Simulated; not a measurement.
# Cu(111) / 1 layer Ru(0001) / Cu(111): resistance against film thickness

Wanted: interface resistance and thickness dependence for Cu(111) / 1 layer Ru(0001) / Cu(111).

Calculated with an electronic-structure code; plane-wave DFT, PBE, PAW files; ballistic transport by layer matching (Landauer), zero bias; PAW set soft_1, in the first sound run; inputs show where later runs differ.

### Step 1. The structure

The cell holds 9 atoms: 8 Cu and 1 Ru. Its edges and angles: a = 2.556 Å, b = 2.556 Å, c = 19.096 Å, α = 90.0°, β = 90.0°, γ = 120.0°. It derives from Cu and Ru. Regions: lead, 8 atoms (8 Cu); films, 1 atom (1 Ru). The structure is stacked along c, and the current runs across the ab planes.

Structure file:

```cif
data_structure
_symmetry_space_group_name_H-M 'P 1'
_symmetry_Int_Tables_number 1
_cell_length_a 2.5562
_cell_length_b 2.5562
_cell_length_c 19.0957
_cell_angle_alpha 90.000
_cell_angle_beta 90.000
_cell_angle_gamma 120.000
_cell_volume 108.05
loop_
_atom_site_label
_atom_site_type_symbol
_atom_site_fract_x
_atom_site_fract_y
_atom_site_fract_z
_atom_site_occupancy
Cu1 Cu 0.00000 0.00000 0.05465 1
Cu2 Cu 0.33333 0.66667 0.16394 1
Cu3 Cu 0.66667 0.33333 0.27324 1
Cu4 Cu 0.00000 0.00000 0.38254 1
Ru5 Ru 0.33333 0.66667 0.50000 1
Cu6 Cu 0.66667 0.33333 0.61746 1
Cu7 Cu 0.00000 0.00000 0.72676 1
Cu8 Cu 0.33333 0.66667 0.83606 1
Cu9 Cu 0.66667 0.33333 0.94535 1
```

### Step 2. With 1 layer

The film is laid into the lead at the lead's in-plane lattice, and the cell closes on the lead's own image. The mesh across the current, 32×32, is finer than the density's, because channels open and close sharply across the zone. Energies from -1 to 1 eV in steps of 0.036 eV cover the slope of the Fermi function at 300 K, so the program can form a conductance.

File input.yaml:

```yaml
crystal:
  lattice:
    - [2.5561627297, 0.0, 0.0]
    - [-1.2780813649, 2.2137018601, 0.0]
    - [0.0, 0.0, 19.0957334687]
  atoms:
    - { symbol: Cu, position: [0.0, 0.0, 0.0546482839] }
    - { symbol: Cu, position: [0.3333333333, 0.6666666667, 0.1639448518] }
    - { symbol: Cu, position: [0.6666666667, 0.3333333333, 0.2732414197] }
    - { symbol: Cu, position: [0.0, 0.0, 0.3825379875] }
    - { symbol: Ru, position: [0.3333333333, 0.6666666667, 0.5] }
    - { symbol: Cu, position: [0.6666666667, 0.3333333333, 0.6174620125] }
    - { symbol: Cu, position: [0.0, 0.0, 0.7267585803] }
    - { symbol: Cu, position: [0.3333333333, 0.6666666667, 0.8360551482] }
    - { symbol: Cu, position: [0.6666666667, 0.3333333333, 0.9453517161] }
kpoints:
  mp_grid: { grid: [17, 17, 2] }
hamiltonian:
  xc: pbe
  pseudopotentials: { kind: paw, paw: { folder: soft_1 } }
scf:
  occupations: { method: fermi_dirac, width: 0.1 }
output:
  transmission: { leads: [[0, 1]], kmesh: [32, 32], e_range: [-1.0, 1.0], de: 0.036 }
  write_potential: true
  write_density: true
  volumetric_format: npy
  elf: true
```

Run with:

```console
$ dft run input.yaml --threads 4 --pin off --max-ram 8192MiB --backend cpu --events-out ev --progress --plain --runs-dir out
```

Numbers of over 12 decimals in the logs are rounded to 6 here.

What it wrote:

```text
Engine: dft, x86_64-unknown-linux-gnu
Pseudopotentials: kind: paw
Pseudopotential: Cu, paw, valence charge 19, recommended cutoff 420 eV (normal), soft_1/Cu.paw
Pseudopotential: Ru, paw, valence charge 16, recommended cutoff 420 eV (normal), soft_1/Ru.paw
Functional definition: PBE
  parameter kappa = 0.804
  parameter beta = 0.066725
  exchange = pbe_x(kappa = kappa, mu = beta*pi^2/3)
  correlation = pbe_c(beta = beta)
Crystal: 9 atoms, lattice volume = 108.055 Å³
Basis set: ecut = 420 eV, 2169 PW (Γ)
Bands: 101, of which v1, the nominal top of the filled ones, is band 84 counted from 1 (83 counted from 0)
Symmetry: 12 space group operations
Space group: P-3m1 (ITA 164), of the structure as read, at distance tolerance 4.8e-5 Å
k-points: 66 of 578
Non-local potential: Cu, projectors of the file, l = 0: 3, l = 1: 2, l = 2: 3, l = 3: 1
Non-local potential: Ru, projectors of the file, l = 0: 3, l = 1: 2, l = 2: 2, l = 3: 1
PAW form: soft (Blöchl's): semilocal exchange-correlation on the pseudo side does not see the compensation charge
PAW one-centre angular grid: Cu, 590 points (default); XC on 64 Gauss nodes
PAW one-centre angular grid: Ru, 590 points (default); XC on 64 Gauss nodes
Initial density: superposition of atomic densities (chi_scale 0.1, normalization cell, long waves of neutral atoms (reshape's long-wave potential 4.42 eV rms, cloud 2.78 Å wide))
Initial wavefunctions: pseudopotential atomic-orbital guess
Functional: x = pbe(κ = 0.804, μ = 0.219515), c = pbe(β = 0.066725)
SCF iter   1: F=—  HF=-58887.394384 eV  |F-HF|=—  |Δ(HF+E_count)|=         —  Δρ=2.26e-1  dr2=5.85e1  ethr=3.10e-3  ⟨swp⟩=4.5  Hψ=20078  notcnv=0  defer=129
preconditioner: auto → Kerker (q_TF=auto, 2.937 Å⁻¹)  [metal: Δε(μ)=0.004 eV  Ē_g=9.167 eV  σ=0.100 eV  W_gap=0.01  n_scr=46 (ndim 8)  ℏωp=35.0 eV  f_vac=0.000  D(μ)=4.55/eV (n_scr^D=16)]
SCF iter   2: F=—  HF=-58881.131773 eV  |F-HF|=—  |Δ(HF+E_count)|=    6.26e0  Δρ=7.00e-2  dr2=1.47e1  ethr=3.10e-3  ⟨swp⟩=2.5  Hψ=13239  notcnv=0  defer=426
SCF iter   3: F=—  HF=-58879.869714 eV  |F-HF|=—  |Δ(HF+E_count)|=    1.26e0  Δρ=4.68e-2  dr2=2.29e0  ethr=3.10e-3  ⟨swp⟩=2.0  Hψ=8695  notcnv=0  defer=434
SCF iter   4: F=—  HF=-58879.546417 eV  |F-HF|=—  |Δ(HF+E_count)|=   3.23e-1  Δρ=1.14e-2  dr2=6.50e-1  ethr=1.36e-3  ⟨swp⟩=2.0  Hψ=9178  notcnv=0  defer=443
SCF iter   5: F=—  HF=-58879.601814 eV  |F-HF|=—  |Δ(HF+E_count)|=   5.54e-2  Δρ=6.45e-3  dr2=9.44e-2  ethr=3.87e-4  ⟨swp⟩=2.2  Hψ=8614  notcnv=0  defer=453
SCF iter   6: F=—  HF=-58879.601142 eV  |F-HF|=—  |Δ(HF+E_count)|=   6.72e-4  Δρ=7.37e-3  dr2=1.27e-1  ethr=5.62e-5  ⟨swp⟩=2.0  Hψ=11252  notcnv=0  defer=453
SCF iter   7: F=—  HF=-58879.591938 eV  |F-HF|=—  |Δ(HF+E_count)|=   9.20e-3  Δρ=2.12e-3  dr2=3.13e-2  ethr=5.62e-5  ⟨swp⟩=1.0  Hψ=6316  notcnv=0  defer=453
SCF iter   8: F=—  HF=-58879.591622 eV  |F-HF|=—  |Δ(HF+E_count)|=   3.16e-4  Δρ=1.20e-3  dr2=5.17e-3  ethr=1.86e-5  ⟨swp⟩=1.0  Hψ=6600  notcnv=0  defer=451
SCF iter   9: F=—  HF=-58879.591422 eV  |F-HF|=—  |Δ(HF+E_count)|=   1.99e-4  Δρ=6.12e-4  dr2=3.19e-3  ethr=3.08e-6  ⟨swp⟩=1.2  Hψ=6256  notcnv=0  defer=451
SCF iter  10: F=—  HF=-58879.591367 eV  |F-HF|=—  |Δ(HF+E_count)|=   5.59e-5  Δρ=8.33e-5  dr2=2.51e-5  ethr=1.90e-6  ⟨swp⟩=1.0  Hψ=6198  notcnv=0  defer=451
SCF iter  11: F=—  HF=-58879.591363 eV  |F-HF|=—  |Δ(HF+E_count)|=   3.97e-6  Δρ=7.43e-5  dr2=7.29e-6  ethr=1.49e-8  ⟨swp⟩=2.0  Hψ=8778  notcnv=0  defer=453
SCF iter  12: F=—  HF=-58879.591362 eV  |F-HF|=—  |Δ(HF+E_count)|=   7.64e-7  Δρ=1.93e-5  dr2=9.89e-7  ethr=4.34e-9  ⟨swp⟩=2.0  Hψ=8621  notcnv=0  defer=453
SCF iter  13: F=-58879.591362 eV  HF=-58879.591362 eV  |F-HF|=5.32e-8  |Δ(HF+E_count)|=   4.38e-8  Δρ=5.73e-6  dr2=5.46e-8  ethr=5.95e-11  ⟨swp⟩=7.8  Hψ=26172  notcnv=0
SCF 1 converged in 13 iterations: F = -58879.591362 eV  dr2 = 5.46e-8
  greatest PAW one-centre occupation: 1.000 electrons in one spin orbital (limit 2), on the Ru atom at site 4 (counted from 0), in its partial waves of l = 0
transmission: 331 of 3264 steps passed
transmission: 659 of 3264 steps passed
[...]
transmission: 3264 of 3264 steps passed
SCF converged after 13 iterations
Free energy (F): -58879.591362 eV
Harris-Foulkes:  -58879.591362 eV  (|F-HF|=5.32e-8)
Internal energy: -58879.448327 eV  (E = F + TS)
E sigma→0 (E₀):  -58879.519845 eV
Entropy (-TS):   -0.143035 eV (-15.893 meV/atom)
Fermi energy:    17.220125 eV
--- Per-component energies (eV) ---
  E_band       = -2959.402234
  E_kinetic    = 2555.066218
  E_local      = -38699.590249  (includes V_loc(G=0)·N_el)
  E_nonlocal   = 7529.913867
  E_hartree    = 16397.585874
  E_xc         = -722.468070
  E_vxc        = -928.395769  (∫ρ·V_xc dr)
  E_paw        = -18018.666423  (= ΣΔE_a)
  E_vpaw       = -6211.598252  (= ΣTr[D̂ρ^β])
  E_aug_tail   = 0.008597  (compensation charges beyond the density's cutoff)
  E_ewald      = -27921.298140
  E_smearing   = -0.143035  (= −TS)
  E_closure    = 0.000000  (closes the sum)
  Σ components = -58879.591362   (vs F -58879.591362, Δ=0.00e0)
--- Band table (eV; the first three rows and the last of 66) ---
  k-point 0: bands = [... 80 lower, 15.3379, 15.3379, 15.5317, 15.5317, 15.5599, 15.5599, 15.7158, 15.8083, ... 13 higher]
  k-point 1: bands = [... 80 lower, 15.2150, 15.4396, 15.4396, 15.4812, 15.4812, 15.5758, 15.5758, 16.2508, ... 13 higher]
  k-point 2: bands = [... 80 lower, 15.2805, 15.3636, 15.4140, 15.5079, 15.5342, 15.5788, 16.1119, 16.3440, ... 13 higher]
  k-point 65: bands = [... 80 lower, 17.1768, 19.9403, 19.9447, 20.0592, 20.3599, 20.5286, 21.0984, 21.2275, ... 13 higher]
--- Transmission ---
  basis      : 55 plane waves across, 32 finite elements along
  points     : 102, standing for a mesh of 32 x 32
  filling    : by the input's occupations and mesh, since the crystals that have channels conduct as metals do. If one of these is a semiconductor, that mesh has misplaced its level
  energies   : 56 from -1.000000 to 0.980000 eV about the Fermi level, 0.036000 eV apart; the leads are filled to 0.000000 eV, and channels, transmission and decay are at 0.008000 eV
  crystal 0  : Cu1, at the sites [0, 1], period 2.0871 Å, over 16.70 Å; its Hamiltonian steps by up to 7.5 meV
    offset         : up to 0.0000 Å between an atom of the period and one for which it stands
    filled         : 19.9 meV over the level at which it is neutral
    channels       : 7.880859e-1 a spin
    conductance    : 1.0813e15 S/m² at 300 K; may be off by some 0.0 % by where its bands' edges are placed, 2.9 % from the k-mesh, 0.1 % from the distance to neutral
    slowest decay  : 0.0488 /Å at (0.0938, 0.0000)
  junction   : crystal 0 to crystal 0, 0.70 to 17.71 Å
    transmission   : 5.856289e-1 a spin
    conductance    : 7.9401e14 S/m² at 300 K (8.1792e14 on every other point, 7.9426e14 on every other energy)
    error estimate : 0.0 % from the energy spacing and 0.0 % from band edges of the leads and from resonances (wavevectors taken as independent; lower de), 3.3 % from the k-mesh, 1.7 % from the steps of its leads' Hamiltonians or their offsets (lay more layers), 1.0 % from the distance to neutral
    resistance     : 3.3459e-4 Ω µm² beyond half of each lead's own
```

Run time: 2 min. Hardware: 4 threads of Intel Xeon Platinum 8259CL at 2.50GHz (Skylake/Cascade Lake), shared host; peak memory 0.94 GiB; 7.5 min of CPU time.

This step gave:

```
free energy                                                                : -58879.5914 eV
energy at zero smearing                                                    : -58879.5198 eV
Fermi energy                                                               : 17.22 eV
cell area                                                                  : 5.659 Å²
step of the lead's potential                                               : 7.5 meV
ballistic conductance of the lead                                          : 1.08e15 S/m²
estimated errors of the lead's conductance                                 : 0, 2.9, 0.1 % (band edges, k-mesh, distance from neutral)
lead conductance per cell                                                  : 0.7897 G₀
conductance of the junction                                                : 7.94e14 S/m²
junction conductance per cell                                              : 0.5799 G₀
estimated errors of the junction's conductance                             : 0, 0, 3.3, 1.7, 1 % (energy step, band edges, k-mesh, leads' steps, distance from neutral)
area resistance that the stack adds (contact term taken off, spin by spin) : 0.3346 fΩ m²
```

Per spin. Table of transmission, zone mean by energy, zero at the Fermi level:

energy (eV), transmission, zone mean and a bar from the least value:
```
   -1.000      0.454 
   -0.928      0.478 ####
   -0.856      0.483 ####
   -0.784      0.487 #####
   -0.712      0.491 #####
   -0.676      0.492 ######
   -0.604      0.505 #######
   -0.532      0.517 #########
   -0.460      0.528 ###########
   -0.388      0.528 ###########
   -0.316      0.519 #########
   -0.244      0.539 ############
   -0.172      0.528 ###########
   -0.100      0.547 #############
   -0.028      0.566 ################
    0.008      0.586 ###################
    0.080      0.597 #####################
    0.152      0.593 ####################
    0.224      0.615 #######################
    0.296      0.623 ########################
    0.368      0.631 #########################
    0.440      0.638 ###########################
    0.512      0.642 ###########################
    0.548      0.662 ##############################
    0.584      0.647 ############################
    0.656      0.621 ########################
    0.692      0.622 ########################
    0.764      0.643 ###########################
    0.836      0.641 ###########################
    0.908      0.637 ##########################
    0.980      0.631 #########################
```

Per spin. The open channels, zone mean, lead by energy, zero at the Fermi level:

| energy (eV) | open channels, zone mean, lead |
| --- | --- |
| -1.000 | 0.647 |
| -0.892 | 0.671 |
| -0.820 | 0.677 |
| -0.712 | 0.724 |
| -0.640 | 0.724 |
| -0.532 | 0.735 |
| -0.424 | 0.741 |
| -0.352 | 0.765 |
| -0.244 | 0.794 |
| -0.136 | 0.782 |
| -0.064 | 0.794 |
| 0.008 | 0.788 |
| 0.044 | 0.788 |
| 0.116 | 0.812 |
| 0.224 | 0.835 |
| 0.332 | 0.823 |
| 0.404 | 0.823 |
| 0.512 | 0.817 |
| 0.620 | 0.829 |
| 0.692 | 0.829 |
| 0.800 | 0.847 |
| 0.872 | 0.847 |
| 0.980 | 0.841 |

Transmission over k1 and k2. At 0.0080 eV from the Fermi level.

Values, 12 rows by 16 columns, each cell a mean:
```
0.904 0.897 0.907 0.953 0.960 0.956 0.913 0.911 0.902 0.861 0.297 0.000 0.000 0.000 0.178 0.567
0.756 0.937 0.990 0.964 0.790 0.733 0.748 0.964 0.983 0.947 0.530 0.037 0.000 0.000 0.000 0.059
0.764 0.987 0.903 0.925 0.805 0.492 0.523 0.809 0.926 0.885 0.973 0.718 0.118 0.000 0.000 0.000
0.735 0.989 0.739 0.519 0.655 0.454 0.284 0.363 0.569 0.636 0.508 0.934 0.891 0.276 0.000 0.000
0.844 0.955 0.774 0.520 0.502 0.209 0.032 0.019 0.083 0.267 0.451 0.563 0.906 0.864 0.806 0.578
0.911 0.950 0.985 0.907 0.700 0.292 0.014 0.000 0.000 0.015 0.258 0.668 0.905 0.982 0.959 0.893
0.862 0.874 0.960 0.964 0.784 0.550 0.184 0.014 0.000 0.000 0.063 0.414 0.724 0.870 0.970 0.900
0.539 0.287 0.468 0.935 0.838 0.453 0.463 0.334 0.147 0.072 0.166 0.406 0.516 0.423 0.985 0.905
0.310 0.000 0.000 0.306 0.892 0.934 0.627 0.777 0.664 0.472 0.460 0.661 0.769 0.605 0.988 0.947
0.281 0.000 0.000 0.000 0.117 0.686 0.927 0.964 0.952 0.738 0.382 0.561 0.883 0.972 0.973 0.900
0.628 0.000 0.000 0.000 0.000 0.026 0.830 0.936 0.980 0.933 0.922 0.925 0.954 0.968 0.975 0.921
0.870 0.676 0.215 0.229 0.236 0.190 0.738 0.855 0.904 0.949 0.766 0.816 0.823 0.722 0.917 0.880
```
Columns: k1 (b1) from -0.5 to 0.469; rows upwards: k2 (b2) from -0.5 to 0.469.

Open channels over k1 and k2. At 0.0080 eV from the Fermi level.

Ten even steps from '_' (0.00) to '@' (1.00), each cell a mean:
```
@@@@@@@@@@@@@@@@@@@@@@@@@@@@@@@@@@@@@@@@**________________****@@
@@@@@@@@@@@@@@@@@@@@@@@@@@@@@@@@@@@@@@@@**____________________@@
@@@@@@@@@@@@@@@@@@@@@@@@@@@@@@@@@@@@@@@@@@::____________________
@@@@@@@@@@@@@@@@@@@@@@@@@@@@@@@@@@@@@@@@@@@@++__________________
@@@@@@@@@@@@@@@@@@@@@@@@@@@@@@@@@@@@@@@@@@@@@@%%..______________
@@@@@@@@@@@@@@@@@@@@@@@@@@@@@@@@@@@@@@@@@@@@@@@@@@==____________
@@@@@@@@@@@@@@@@@@@@@@@@@@@@@@@@@@@@@@@@@@@@@@@@@@@@%%..________
@@@@@@@@@@@@@@@@@@@@@@@@@@@@@@@@@@@@@@@@@@@@@@@@@@@@@@@@====__==
@@@@@@@@@@@@@@@@@@@@@@@@@@::::::::@@@@@@@@@@@@@@@@@@@@@@@@@@##@@
@@@@@@@@@@@@@@@@@@@@@@@@@@__________**@@@@@@@@@@@@@@@@@@@@@@@@@@
@@@@@@@@@@@@@@@@@@@@@@@@@@____________--@@@@@@@@@@@@@@@@@@@@@@@@
@@@@@@@@@@@@@@@@@@@@@@@@@@@@--__________@@@@@@@@@@@@@@@@@@@@@@@@
@@@@@@@@@@@@@@@@@@@@@@@@@@@@@@**________@@@@@@@@@@@@@@@@@@@@@@@@
@@##__####@@@@@@@@@@@@@@@@@@@@@@@@@@@@@@@@@@@@@@@@@@@@@@@@@@@@@@
@@________==@@@@@@@@@@@@@@@@@@@@@@@@@@@@@@@@@@@@@@@@@@@@@@@@@@@@
@@__________..%%@@@@@@@@@@@@@@@@@@@@@@@@@@@@@@@@@@@@@@@@@@@@@@@@
@@______________==@@@@@@@@@@@@@@@@@@@@@@@@@@@@@@@@@@@@@@@@@@@@@@
@@________________..%%@@@@@@@@@@@@@@@@@@@@@@@@@@@@@@@@@@@@@@@@@@
@@____________________++@@@@@@@@@@@@@@@@@@@@@@@@@@@@@@@@@@@@@@@@
@@##____________________@@@@@@@@@@@@@@@@@@@@@@@@@@@@@@@@@@@@@@@@
@@@@----________________--@@@@@@@@@@@@@@@@@@@@@@@@@@@@@@@@@@@@@@
@@@@@@@@****************@@@@@@@@@@@@@@@@@@@@@@@@@@@@@@@@@@@@@@@@
```
Columns: k1 (b1) from -0.5 to 0.469; rows upwards: k2 (b2) from -0.5 to 0.469.

ELF in the ca plane at fractional y = 0.667, with atoms of Cu and Ru within 0.2 Å of it. It is the smooth field of the valence electrons, not physical close to the nuclei.

Ten even steps from '0' (0.15) to '9' (0.63), each cell a mean:
```
00000110011000001000002222222000001000001110
00000110111000001000002222222000001000001110
00001000001000001000011145411100001000001000
10011001000110011100121489851210011100110001
11221018500221111111222798972221111111220049
11221018600222111111222797972222111111220049
10011001000110011100121489851210011100110001
00001000001100001000011146521100001000001000
```
Columns run along c (16.0 Å, from fractional 0.02 to 0.86 of the cell), rows up along a (2.6 Å). Atoms in or near the plane, at fractional coordinates: Cu at (0.16, 0.33), Ru at (0.50, 0.33), Cu at (0.84, 0.33).

Electrostatic potential energy in the ca plane at fractional y = 0.667, with atoms of Cu and Ru within 0.2 Å of it. With pseudopotentials it is smooth inside the atoms' cores, unlike the true potential.

Ten even steps from '0' (-57 eV) to '9' (19 eV), each cell a mean:
```
86689999999976799976799998999986789976799999
86689999999976799976799998899986789976799999
98899987789987899988899865689987899988899977
99999852369999999999999620169999999999999732
99999730048999999999999400038999999999999510
99999720048999999999998400038999999999999510
99999852369999999999999620169999999999999732
98899986789988899988899864689998899988899976
```
Columns run along c (16.0 Å, from fractional 0.02 to 0.86 of the cell; values clipped at the 3rd and 97th percentile), rows up along a (2.6 Å). Atoms in or near the plane, at fractional coordinates: Cu at (0.16, 0.33), Ru at (0.50, 0.33), Cu at (0.84, 0.33).

Valence density in the ca plane at fractional y = 0.667, with atoms of Cu and Ru within 0.2 Å of it. It is the smooth field of the valence electrons, not physical close to the nuclei.

Ten steps, logarithmic in the rise over the least value, from '0' (0 e/Å³) to '9' (47 e/Å³), each cell a mean:
```
12210000000012200022100011100012200012200000
12210000000012200022100011100012210012100000
01100012100011100011100123210011100011100012
00000146620000000000000245520000000000000256
00000169841000000000001366641000000000000489
00000169941000000000001366641000000000000489
00000146630000000000000245530000000000000256
01100012210001100011100123310001100011100022
```
Columns run along c (16.0 Å, from fractional 0.02 to 0.86 of the cell), rows up along a (2.6 Å). Atoms in or near the plane, at fractional coordinates: Cu at (0.16, 0.33), Ru at (0.50, 0.33), Cu at (0.84, 0.33).

The lead's potential steps by 7.5 meV from period to period, small in itself. The program estimates the junction's conductance to 3.3 % from the k-mesh, 1 % from the leads' distance from neutral and 1.7 % from their steps.

By hand: 1/G − 1/G_lead = 1/0.7940 − 1/1.081 = 0.335 fΩ m² with G in 10¹⁵ S/m².

(Part 1 of 3 ends here.)

[Logs are printed without paths, hosts, clocks, repeated set-up lines and the standing remarks that a program may print on its own settings, such as how far it seeks lower states.]

[Hosts, paths, dates, database ids (printed as entryN), source tags and the programs' standing remarks are cut or masked in the printed files.]
